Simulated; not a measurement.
Records of electronic-structure calculations.

```
! title: 1T-BiSI bilayer (like faces together) in a perpendicular field
! method: plane-wave DFT, PBEsol-D3(BJ), built-in PAW (and 3 further levels or steps)
! program: unnamed code
! settings of one run: cutoff 420 eV, 12×12×1 k-mesh, smearing width 0.02585 eV, 2 layers, stack 1T-BiSI bilayer (like faces together)
! cost: 11 runs, 5.4 min in all on 4 threads of Intel Xeon 6975P-C (Granite Rapids), shared host (the runs of this entry)
! notes: The program’s warnings: xc potential rough in thin density. Semilocal functionals give gaps that are too small, and excitons are not included. The field series itself is without spin-orbit coupling.
! gap without field: 1.26 eV
! ionisation energy, upper face: 5.45 eV
! electron affinity, upper face: 4.20 eV
! step between the vacuum levels: 0.0792 eV
! equivalent conductor thickness, atoms held: 11.0 Å
! largest split over 2k that stays linear in k at 0 V/Å: 1.21 eV Å
! largest split over 2k that stays linear in k at 0.2 V/Å: 1.25 eV Å
CELL_PARAMETERS angstrom
4.08118 0.00000 0.00000
-2.04059 3.53441 0.00000
0.00000 0.00000 27.41153
ATOMIC_POSITIONS crystal
I 0.66667 0.33333 0.32833
Bi 0.00000 0.00000 0.40723
S 0.33333 0.66667 0.45658
I 0.00000 0.00000 0.67167
Bi 0.33333 0.66667 0.59294
S 0.66667 0.33333 0.54399
```

[Logs are printed without paths, hosts, clocks, repeated set-up lines and the standing remarks that a program may print on its own settings, such as how far it seeks lower states.]

[Hosts, paths, dates, database ids (printed as entryN), source tags and the programs' standing remarks are cut or masked in the printed files.]

[Maps of the electrostatic potential energy from the program leave out the sawtooth potential of an applied field or a dipole correction, so their vacuum need not be flat; planar profiles and work functions include it.]
